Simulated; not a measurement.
# BaZrO3 (001), ZrO2 faces on Ag(100): work function and capacitance

How does BaZrO3 (001), ZrO2 faces on Ag(100) act as a gate dielectric or work-function layer?

Method: plane-wave DFT, LDA, built-in PAW.

**1. The starting structure**

The cell holds 8 atoms: 8 Ag. Its edges and angles: a = 4.190 Å, b = 4.190 Å, c = 24.018 Å, α = 90.0°, β = 90.0°, γ = 90.0°. Vacuum lies along c.

**2. The bare metal**

The metal alone, strained to the film's lattice, gives the work function from which the change is counted. The dipole correction removes the false field that a one-sided slab makes across the periodic vacuum, so each face gets a flat vacuum level of its own.

File input.yaml:

```yaml
crystal:
  lattice:
    - [4.19, 0.0, 0.0]
    - [0.0, 4.19, 0.0]
    - [0.0, 0.0, 24.0175816964]
  atoms:
    - { symbol: Ag, position: [0.0, 0.5, 0.3747254871] }
    - { symbol: Ag, position: [0.5, 0.0, 0.3747254871] }
    - { symbol: Ag, position: [0.0, 0.0, 0.458241829] }
    - { symbol: Ag, position: [0.5, 0.5, 0.458241829] }
    - { symbol: Ag, position: [0.0, 0.5, 0.541758171] }
    - { symbol: Ag, position: [0.5, 0.0, 0.541758171] }
    - { symbol: Ag, position: [0.0, 0.0, 0.6252745129] }
    - { symbol: Ag, position: [0.5, 0.5, 0.6252745129] }
kpoints:
  mp_grid: { grid: [8, 8, 1] }
hamiltonian:
  xc: lda
scf:
  occupations: { method: fermi_dirac, width: 0.1 }
  convergence: { dr2_threshold: 1.0e-09 }
efield:
  axis: 3
  dipole_correction: true
  ramp_position: 0.97
  ramp_width: 0.06
relax:
  f_tol: 0.01
  max_steps: 90
  constraints: [{ sites: [0, 1, 2, 3] }]
output:
  write_potential: true
  write_density: true
  volumetric_format: npy
```

Launch:

```sh
$ dft run input.yaml --threads 4 --pin off --max-ram 12288MiB --backend cpu --events-out ev --progress --plain --runs-dir out
```

Numbers of over 12 decimals in the logs are rounded to 6 here.

What it wrote:

```text
Engine: dft, aarch64-unknown-linux-gnu
Pseudopotentials: kind: paw
Pseudopotential: Ag, paw, valence charge 19, recommended cutoff 420 eV (normal), Ag.paw
Functional definition: SPW92
  exchange = slater_x
  correlation = pw_c
Crystal: 8 atoms, lattice volume = 421.655 Å³
Basis set: ecut = 420 eV, 8149 PW (Γ)
Bands: 92, of which v1, the nominal top of the filled ones, is band 76 counted from 1 (75 counted from 0)
Symmetry: 16 space group operations
k-points: 15 of 64
Non-local potential: Ag, projectors of the file, l = 0: 3, l = 1: 2, l = 2: 2, l = 3: 1
PAW form: soft (Blöchl's): semilocal exchange-correlation on the pseudo side does not see the compensation charge
PAW frozen core: Ag, regenerated for the run's functional, and the local potential with it (the file was generated under x = pbe(κ = 0.804, μ = 0.219515), c = pbe(β = 0.066725))
PAW one-centre angular grid: Ag, 590 points (default); XC on 64 Gauss nodes
Initial density: superposition of atomic densities (neutral atoms: chi_scale 0, normalization atom), corrected by the library's trained network
Initial wavefunctions: pseudopotential atomic-orbital guess
Functional: x = slater, c = lda
SCF iter   1: F=—  HF=-59661.942512 eV  |F-HF|=—  |Δ(HF+E_count)|=         —  Δρ=7.55e-3  dr2=2.12e-1  ethr=1.77e-3  p=0.000 e·Å  D=2.32e-13 V/Å  ΔV_dip=-0.00 eV  dr2_dipole=2.04e-8  V_vac-E_F(+/−)=4.56/4.56 eV  ⟨swp⟩=7.5  Hψ=5730  notcnv=0  defer=26
efield: sawtooth ramp at fractional position 0.9700 (set: `efield.ramp_position`, or a place that a band, a saddle search or an elastic batch's reference lends), width 0.0600; the density the first Hamiltonian is built on has a dipole p = 0.000 e·Å; the dipole correction subtracts the counter field D = 2.32e-13 V/Å, which shifts the + side's vacuum level by -0.00 eV against the − side's; the planar-averaged density in the ramp window peaks in size at 3.9e-6 e/Å³
preconditioner: auto → LDOS  [metal: Δε(μ)=0.150 eV  Ē_g=8.680 eV  σ=0.100 eV  W_gap=0.32  n_scr=96 (ndim 8)  ℏωp=17.0 eV  f_vac=0.614  D(μ)=2.14/eV (n_scr^D=6)  β→1.0]
SCF iter   2: F=—  HF=-59662.026473 eV  |F-HF|=—  |Δ(HF+E_count)|=   8.40e-2  Δρ=1.16e-2  dr2=4.63e-1  ethr=1.40e-4  p=0.000 e·Å  D=3.97e-5 V/Å  ΔV_dip=-0.00 eV  dr2_dipole=7.16e-7  V_vac-E_F(+/−)=4.66/4.66 eV  ⟨swp⟩=2.6  Hψ=2919  notcnv=0  defer=102
SCF iter   3: F=—  HF=-59661.886447 eV  |F-HF|=—  |Δ(HF+E_count)|=   1.40e-1  Δρ=8.92e-4  dr2=3.06e-3  ethr=1.40e-4  p=-0.000 e·Å  D=-1.27e-5 V/Å  ΔV_dip=0.00 eV  dr2_dipole=5.48e-8  V_vac-E_F(+/−)=4.59/4.59 eV  ⟨swp⟩=2.0  Hψ=2554  notcnv=0  defer=102
SCF iter   4: F=—  HF=-59661.885286 eV  |F-HF|=—  |Δ(HF+E_count)|=   1.16e-3  Δρ=2.71e-4  dr2=3.27e-4  ethr=2.01e-6  p=0.000 e·Å  D=2.20e-6 V/Å  ΔV_dip=-0.00 eV  dr2_dipole=6.24e-9  V_vac-E_F(+/−)=4.58/4.58 eV  ⟨swp⟩=3.0  Hψ=2522  notcnv=0  defer=99
SCF iter   5: F=—  HF=-59661.885227 eV  |F-HF|=—  |Δ(HF+E_count)|=   5.93e-5  Δρ=5.44e-5  dr2=1.20e-5  ethr=2.15e-7  p=-0.000 e·Å  D=-7.20e-7 V/Å  ΔV_dip=0.00 eV  dr2_dipole=4.08e-10  V_vac-E_F(+/−)=4.58/4.58 eV  ⟨swp⟩=2.4  Hψ=2368  notcnv=0  defer=99
SCF iter   6: F=—  HF=-59661.885288 eV  |F-HF|=—  |Δ(HF+E_count)|=   6.16e-5  Δρ=1.29e-5  dr2=1.44e-6  ethr=7.90e-9  p=-0.000 e·Å  D=-1.78e-7 V/Å  ΔV_dip=0.00 eV  dr2_dipole=1.56e-11  V_vac-E_F(+/−)=4.58/4.58 eV  ⟨swp⟩=2.9  Hψ=2593  notcnv=0  defer=99
SCF iter   7: F=—  HF=-59661.885288 eV  |F-HF|=—  |Δ(HF+E_count)|=   8.67e-8  Δρ=3.13e-6  dr2=4.50e-8  ethr=9.49e-10  p=-0.000 e·Å  D=-2.45e-7 V/Å  ΔV_dip=0.00 eV  dr2_dipole=1.66e-11  V_vac-E_F(+/−)=4.58/4.58 eV  ⟨swp⟩=2.2  Hψ=1907  notcnv=0  defer=99
SCF iter   8: F=—  HF=-59661.885288 eV  |F-HF|=—  |Δ(HF+E_count)|=   3.85e-8  Δρ=1.12e-6  dr2=7.05e-9  ethr=2.96e-11  p=0.000 e·Å  D=1.25e-7 V/Å  ΔV_dip=-0.00 eV  dr2_dipole=1.77e-11  V_vac-E_F(+/−)=4.58/4.58 eV  ⟨swp⟩=2.0  Hψ=1953  notcnv=0  defer=99
SCF iter   9: F=-59661.885288 eV  HF=-59661.885288 eV  |F-HF|=4.37e-10  |Δ(HF+E_count)|=   1.73e-9  Δρ=2.73e-7  dr2=1.86e-10  ethr=1.00e-12  p=-0.000 e·Å  D=-3.48e-8 V/Å  ΔV_dip=0.00 eV  dr2_dipole=1.26e-14  V_vac-E_F(+/−)=4.58/4.58 eV  ⟨swp⟩=6.2  Hψ=8139  notcnv=0
SCF 1 converged in 9 iterations: F = -59661.885288 eV  dr2 = 1.86e-10
  greatest PAW one-centre occupation: 1.002 electrons in one spin orbital (limit 2), on the Ag atom at site 3 (counted from 0), in its partial waves of l = 0
relax step   1: F+E_penalty+E_count = -59661.88528837 eV  Δ(F+E_penalty+E_count) = +0.000e0 eV  max|allowed force component| = 6.739e-1 eV/Å  Δτ_max = 0.0000 Å  (9 SCF iters, accepted)
Initial density: handed on by an earlier stage of this run
Initial wavefunctions: those handed on with the density
iter 1 solved again at ethr=5.52e-5 eV; its pass at ethr=3.10e-3 eV (dr2=8.38e-2 eV) is discarded
SCF iter   1: F=—  HF=-59662.097903 eV  |F-HF|=—  |Δ(HF+E_count)|=         —  Δρ=4.51e-3  dr2=8.92e-2  ethr=5.52e-5  p=-0.000 e·Å  D=-3.44e-8 V/Å  ΔV_dip=0.00 eV  dr2_dipole=2.04e-3  V_vac-E_F(+/−)=4.56/4.56 eV  ⟨swp⟩=2.0  Hψ=5477  notcnv=0  defer=98
efield: sawtooth ramp at fractional position 0.9700 (set: `efield.ramp_position`, or a place that a band, a saddle search or an elastic batch's reference lends), width 0.0600; the density the first Hamiltonian is built on has a dipole p = -0.000 e·Å; the dipole correction subtracts the counter field D = -3.44e-8 V/Å, which shifts the + side's vacuum level by +0.00 eV against the − side's; the planar-averaged density in the ramp window peaks in size at 1.9e-7 e/Å³
preconditioner: auto → LDOS  [insulator: Δε(μ)=0.324 eV  Ē_g=8.898 eV  σ=0.100 eV  W_gap=0.64  n_scr=96 (ndim 8)  ℏωp=17.0 eV  f_vac=0.622  D(μ)=1.67/eV (n_scr^D=6)  ε∞_Penn≈4.6  β→1.0]
SCF iter   2: F=—  HF=-59662.105857 eV  |F-HF|=—  |Δ(HF+E_count)|=   7.95e-3  Δρ=5.21e-3  dr2=1.48e-1  ethr=5.52e-5  p=-0.010 e·Å  D=-4.28e-3 V/Å  ΔV_dip=0.10 eV  dr2_dipole=5.44e-3  V_vac-E_F(+/−)=4.74/4.63 eV  ⟨swp⟩=2.3  Hψ=2506  notcnv=0  defer=98
SCF iter   3: F=—  HF=-59662.068142 eV  |F-HF|=—  |Δ(HF+E_count)|=   3.77e-2  Δρ=7.00e-4  dr2=1.42e-3  ethr=5.52e-5  p=0.004 e·Å  D=1.88e-3 V/Å  ΔV_dip=-0.05 eV  dr2_dipole=1.06e-5  V_vac-E_F(+/−)=4.56/4.61 eV  ⟨swp⟩=2.0  Hψ=2523  notcnv=0  defer=99
SCF iter   4: F=—  HF=-59662.067930 eV  |F-HF|=—  |Δ(HF+E_count)|=   2.12e-4  Δρ=3.35e-4  dr2=4.79e-4  ethr=9.35e-7  p=0.003 e·Å  D=1.10e-3 V/Å  ΔV_dip=-0.03 eV  dr2_dipole=9.79e-6  V_vac-E_F(+/−)=4.58/4.61 eV  ⟨swp⟩=2.3  Hψ=2589  notcnv=0  defer=101
[...]
SCF iter   6: F=—  HF=-59662.113645 eV  |F-HF|=—  |Δ(HF+E_count)|=   1.24e-5  Δρ=3.40e-5  dr2=5.18e-6  ethr=2.25e-8  p=0.003 e·Å  D=1.21e-3 V/Å  ΔV_dip=-0.03 eV  dr2_dipole=2.75e-8  V_vac-E_F(+/−)=4.61/4.64 eV  ⟨swp⟩=2.0  Hψ=2363  notcnv=0  defer=108
SCF iter   7: F=—  HF=-59662.113716 eV  |F-HF|=—  |Δ(HF+E_count)|=   7.07e-5  Δρ=7.51e-6  dr2=2.45e-7  ethr=3.41e-9  p=0.003 e·Å  D=1.16e-3 V/Å  ΔV_dip=-0.03 eV  dr2_dipole=5.07e-9  V_vac-E_F(+/−)=4.61/4.64 eV  ⟨swp⟩=2.0  Hψ=2183  notcnv=0  defer=106
SCF iter   8: F=—  HF=-59662.113716 eV  |F-HF|=—  |Δ(HF+E_count)|=   1.29e-7  Δρ=3.84e-6  dr2=5.67e-8  ethr=1.61e-10  p=0.003 e·Å  D=1.14e-3 V/Å  ΔV_dip=-0.03 eV  dr2_dipole=1.28e-11  V_vac-E_F(+/−)=4.61/4.64 eV  ⟨swp⟩=2.8  Hψ=2603  notcnv=0  defer=106
SCF iter   9: F=—  HF=-59662.113716 eV  |F-HF|=—  |Δ(HF+E_count)|=   3.95e-9  Δρ=6.82e-7  dr2=2.16e-9  ethr=3.73e-11  p=0.003 e·Å  D=1.13e-3 V/Å  ΔV_dip=-0.03 eV  dr2_dipole=5.91e-11  V_vac-E_F(+/−)=4.61/4.64 eV  ⟨swp⟩=2.5  Hψ=2203  notcnv=0  defer=106
SCF iter  10: F=-59662.113716 eV  HF=-59662.113716 eV  |F-HF|=7.28e-11  |Δ(HF+E_count)|=  5.31e-10  Δρ=2.59e-7  dr2=4.78e-10  ethr=1.00e-12  p=0.003 e·Å  D=1.13e-3 V/Å  ΔV_dip=-0.03 eV  dr2_dipole=3.54e-11  V_vac-E_F(+/−)=4.61/4.64 eV  ⟨swp⟩=8.0  Hψ=7601  notcnv=0
SCF 3 converged in 10 iterations: F = -59662.113716 eV  dr2 = 4.78e-10
relax step   3: F+E_penalty+E_count = -59662.11371623 eV  Δ(F+E_penalty+E_count) = -4.576e-2 eV  max|allowed force component| = 7.021e-2 eV/Å  Δτ_max = 0.1947 Å  (10 SCF iters, accepted)
[...]
relax step   4: F+E_penalty+E_count = -59662.11797336 eV  Δ(F+E_penalty+E_count) = -4.257e-3 eV  max|allowed force component| = 1.157e-2 eV/Å  Δτ_max = 0.0406 Å  (9 SCF iters, accepted)
SCF iter   1: F=—  HF=-59662.117878 eV  |F-HF|=—  |Δ(HF+E_count)|=         —  Δρ=3.80e-5  dr2=4.54e-6  ethr=3.95e-8  p=0.003 e·Å  D=1.09e-3 V/Å  ΔV_dip=-0.03 eV  dr2_dipole=9.97e-8  V_vac-E_F(+/−)=4.61/4.63 eV  ⟨swp⟩=3.0  Hψ=3434  notcnv=0  defer=107
efield: sawtooth ramp at fractional position 0.9700 (set: `efield.ramp_position`, or a place that a band, a saddle search or an elastic batch's reference lends), width 0.0600; the density the first Hamiltonian is built on has a dipole p = 0.003 e·Å; the dipole correction subtracts the counter field D = 1.09e-3 V/Å, which shifts the + side's vacuum level by -0.03 eV against the − side's; the planar-averaged density in the ramp window peaks in size at 1.3e-6 e/Å³
preconditioner: auto → LDOS  [insulator: Δε(μ)=0.251 eV  Ē_g=9.044 eV  σ=0.100 eV  W_gap=0.51  n_scr=96 (ndim 8)  ℏωp=17.0 eV  f_vac=0.629  D(μ)=1.54/eV (n_scr^D=6)  ε∞_Penn≈4.5  β→1.0]
SCF iter   2: F=—  HF=-59662.117992 eV  |F-HF|=—  |Δ(HF+E_count)|=   1.14e-4  Δρ=2.48e-5  dr2=5.63e-6  ethr=2.99e-9  p=0.003 e·Å  D=1.10e-3 V/Å  ΔV_dip=-0.03 eV  dr2_dipole=5.39e-7  V_vac-E_F(+/−)=4.61/4.63 eV  ⟨swp⟩=2.3  Hψ=2651  notcnv=0  defer=107
SCF iter   3: F=—  HF=-59662.117991 eV  |F-HF|=—  |Δ(HF+E_count)|=   1.04e-6  Δρ=4.62e-6  dr2=2.63e-7  ethr=2.99e-9  p=0.003 e·Å  D=1.09e-3 V/Å  ΔV_dip=-0.03 eV  dr2_dipole=1.61e-10  V_vac-E_F(+/−)=4.61/4.63 eV  ⟨swp⟩=2.0  Hψ=2256  notcnv=0  defer=107
SCF iter   4: F=—  HF=-59662.117991 eV  |F-HF|=—  |Δ(HF+E_count)|=   1.62e-8  Δρ=2.98e-6  dr2=6.92e-8  ethr=1.73e-10  p=0.003 e·Å  D=1.08e-3 V/Å  ΔV_dip=-0.03 eV  dr2_dipole=8.94e-9  V_vac-E_F(+/−)=4.61/4.63 eV  ⟨swp⟩=3.1  Hψ=2339  notcnv=0  defer=107
SCF iter   5: F=—  HF=-59662.117991 eV  |F-HF|=—  |Δ(HF+E_count)|=   1.43e-8  Δρ=3.96e-7  dr2=1.97e-9  ethr=4.55e-11  p=0.003 e·Å  D=1.09e-3 V/Å  ΔV_dip=-0.03 eV  dr2_dipole=1.19e-10  V_vac-E_F(+/−)=4.61/4.63 eV  ⟨swp⟩=2.0  Hψ=1929  notcnv=0  defer=107
SCF iter   6: F=-59662.117991 eV  HF=-59662.117991 eV  |F-HF|=1.31e-10  |Δ(HF+E_count)|=  1.67e-10  Δρ=2.38e-7  dr2=2.20e-10  ethr=1.00e-12  p=0.003 e·Å  D=1.09e-3 V/Å  ΔV_dip=-0.03 eV  dr2_dipole=4.21e-14  V_vac-E_F(+/−)=4.61/4.63 eV  ⟨swp⟩=8.0  Hψ=7688  notcnv=0
SCF 5 converged in 6 iterations: F = -59662.117991 eV  dr2 = 2.20e-10
relax step   5: F+E_penalty+E_count = -59662.11799123 eV  Δ(F+E_penalty+E_count) = -1.786e-5 eV  max|allowed force component| = 9.164e-4 eV/Å  Δτ_max = 0.0016 Å  (6 SCF iters, accepted)
NSCF: frozen V_eff on 15 k-points
the band table was solved once a step of the walk had ended and its energy, with any forces and stress, was formed, with the checks that follow a solve (7117 applications of the Hamiltonian). They found nothing against the state; the energy, forces and stress were not computed again (output.eigenvalues in the input reference)
WARN: The output density's exchange-correlation potential varies sharply where the density is thin. Do not read a vacuum level from v_tot or v_xc, or from such a field of the output density. On a cell that repeats whose density bears no net charge and no dipole along the vacuum's axis use v_es (v_loc + v_h of the components); under efield.dipole_correction with no amplitude use v_es + v_field, which holds any externa [...]
SCF converged after 6 iterations
Free energy (F): -59662.117991 eV
Harris-Foulkes:  -59662.117991 eV  (|F-HF|=1.31e-10)
Internal energy: -59662.061286 eV  (E = F + TS)
E sigma→0 (E₀):  -59662.089639 eV
Entropy (-TS):   -0.056705 eV (-7.088 meV/atom)
Fermi energy:    2.373919 eV
Dipole field:    D = 0.001091 V/Å  (p = 0.002542 e·Å, saw-weighted, corrected)
Work function:   Φ+ = 4.6073 eV   Φ− = 4.6336 eV
Levels:          The Fermi level and band energies are counted from a zero that moves with the ramp; work functions are not
--- Per-component energies (eV) ---
  E_band       = -4112.937556
  E_kinetic    = 4219.468082
  E_local      = -245965.856829  (includes V_loc(G=0)·N_el)
  E_nonlocal   = 694.857263
  E_hartree    = 121060.505609
  E_xc         = -1464.962269
  E_vxc        = -1870.968459  (∫ρ·V_xc dr)
  E_paw        = -30165.726222  (= ΣΔE_a)
  E_vpaw       = -3311.469211  (= ΣTr[D̂ρ^β])
  E_aug_tail   = 0.002067  (compensation charges beyond the density's cutoff)
  E_efield     = 0.000001  (sawtooth field / dipole correction)
  E_vefield    = 0.020520  (∫n·V_field dr)
  E_ewald      = 91953.852551
  E_core_change = 5.798460  (= ΣΔE_core)
  E_smearing   = -0.056705  (= −TS)
  E_closure    = -0.000000  (closes the sum)
  Σ components = -59662.117991   (vs F -59662.117991, Δ=0.00e0)
--- Forces (eV/Å), atoms counted from 1 ---
  atom   1  Ag    -0.00000000     0.00000000     0.62029705
  atom   2  Ag    -0.00000000     0.00000000     0.62029705
  atom   3  Ag     0.00000000     0.00000000    -0.62020525
  atom   4  Ag     0.00000000     0.00000000    -0.62020525
  atom   5  Ag    -0.00000000     0.00000000    -0.00091642
  atom   6  Ag     0.00000000     0.00000000    -0.00091642
  atom   7  Ag     0.00000000    -0.00000000     0.00063083
  atom   8  Ag     0.00000000    -0.00000000     0.00063083
  max |Σ_I F_I| component: 3.88e-4 eV/Å
--- Band table (eV; the first three rows and the last of 15) ---
  k-point 0: bands = [... 72 lower, -0.2566, -0.1214, 0.1444, 2.6066, 4.3464, 4.3464, 4.4017, 6.6681, ... 12 higher]
  k-point 1: bands = [... 72 lower, -0.3368, -0.2169, 0.4042, 2.8250, 3.3902, 4.6754, 4.7124, 5.4049, ... 12 higher]
  k-point 2: bands = [... 72 lower, -0.3744, -0.2934, 0.9836, 1.7688, 3.4208, 3.6280, 5.3855, 5.6440, ... 12 higher]
  k-point 14: bands = [... 72 lower, 1.6447, 1.6447, 1.6977, 1.6977, 2.4258, 2.4258, 2.5209, 2.5209, ... 12 higher]
--- Relaxed structure (5 steps of the walk, 5 accepted, 0 SCFs on fresh bases) ---
  F+E_penalty+E_count = -59662.11799123 eV   max|allowed force component| = 9.164e-4 eV/Å
  atoms:
    - { symbol: Ag, position: [0.0, 0.5, 0.3747254871] }
    - { symbol: Ag, position: [0.5, 0.0, 0.3747254871] }
    - { symbol: Ag, position: [0.0, 0.0, 0.458241829] }
    - { symbol: Ag, position: [0.5, 0.5, 0.458241829] }
    - { symbol: Ag, position: [0, 0.5, 0.535688] }
    - { symbol: Ag, position: [0.5, 0, 0.535688] }
    - { symbol: Ag, position: [0, 0, 0.610738] }
    - { symbol: Ag, position: [0.5, 0.5, 0.610738] }
```

The job ended after 74 s (4 threads of Arm Neoverse V1, shared host; peak memory 1.1 GiB; 4.9 min of CPU time).

Relaxation path:

| step | energy less that of the first step (eV) | largest force component (eV/Å) |
| --- | --- | --- |
| 1 | 0.0000 | 0.6739 |
| 2 | -0.1827 | 0.2533 |
| 3 | -0.2284 | 0.0702 |
| 4 | -0.2327 | 0.0116 |
| 5 | -0.2327 | 0.0009 |

Forces are held to the 16 operations that the run works with; a distortion that breaks them can't arise in this run.

The atoms that moved most (Å):

| atom | dx | dy | dz | length |
| --- | --- | --- | --- | --- |
| Ag7 | 0.000 | 0.000 | -0.349 | 0.349 |
| Ag8 | 0.000 | 0.000 | -0.349 | 0.349 |
| Ag5 | 0.000 | 0.000 | -0.146 | 0.146 |
| Ag6 | 0.000 | 0.000 | -0.146 | 0.146 |

Numbers from this step:

```
energy at zero smearing        : -59662.0896 eV
work function, upper face      : 4.607 eV
work function, lower face      : 4.634 eV
dipole along the normal        : 0.002542 e·Å
step between the vacuum levels : -0.02621 eV
```

Running mean over 2.006 and then 4.19 Å of the planar mean; the ramp of the sawtooth is left out. Table of electron's electrostatic potential energy less the Fermi level by z:

z (Å), electron's electrostatic potential energy less the Fermi level (eV) and a bar from the least value:
```
      3.0       4.63 ##############################
      3.5       4.63 ##############################
      4.0       4.63 ##############################
      4.5       4.62 ##############################
      5.0       4.57 ##############################
      5.5       4.39 #############################
      6.0       3.89 ############################
      6.5       3.02 ##########################
      7.0       1.91 ######################
      7.5       0.73 ###################
      8.0      -0.45 ################
      8.5      -1.64 #############
      9.0      -2.84 #########
      9.5      -4.00 ######
     10.0      -4.96 ###
     10.5      -5.53 ##
     11.0      -5.76 #
     11.5      -5.94 #
     12.0      -6.11 
     12.5      -6.19 
     13.0      -6.13 
     13.5      -5.75 #
     14.0      -4.93 ####
     14.5      -3.79 #######
     15.0      -2.55 ##########
     15.5      -1.25 ##############
     16.0       0.10 #################
     16.5       1.41 #####################
     17.0       2.61 ########################
     17.5       3.61 ###########################
     18.0       4.24 #############################
     18.5       4.51 ##############################
     19.0       4.58 ##############################
     19.5       4.60 ##############################
     20.0       4.61 ##############################
     20.5       4.61 ##############################
     21.0       4.61 ##############################
```

The relaxation took 5 steps and lowered the energy by 0.23 eV; the largest force on the free atoms ends at 9.2e-4 eV/Å.

The work function of the upper face is 4.61 eV.

[end of part 1 of 5]

[Logs are printed without paths, hosts, clocks, repeated set-up lines and the standing remarks that a program may print on its own settings, such as how far it seeks lower states.]

[Hosts, paths, dates, database ids (printed as entryN), source tags and the programs' standing remarks are cut or masked in the printed files.]

[Maps of the electrostatic potential energy from the program leave out the sawtooth potential of an applied field or a dipole correction, so their vacuum need not be flat; planar profiles and work functions include it.]
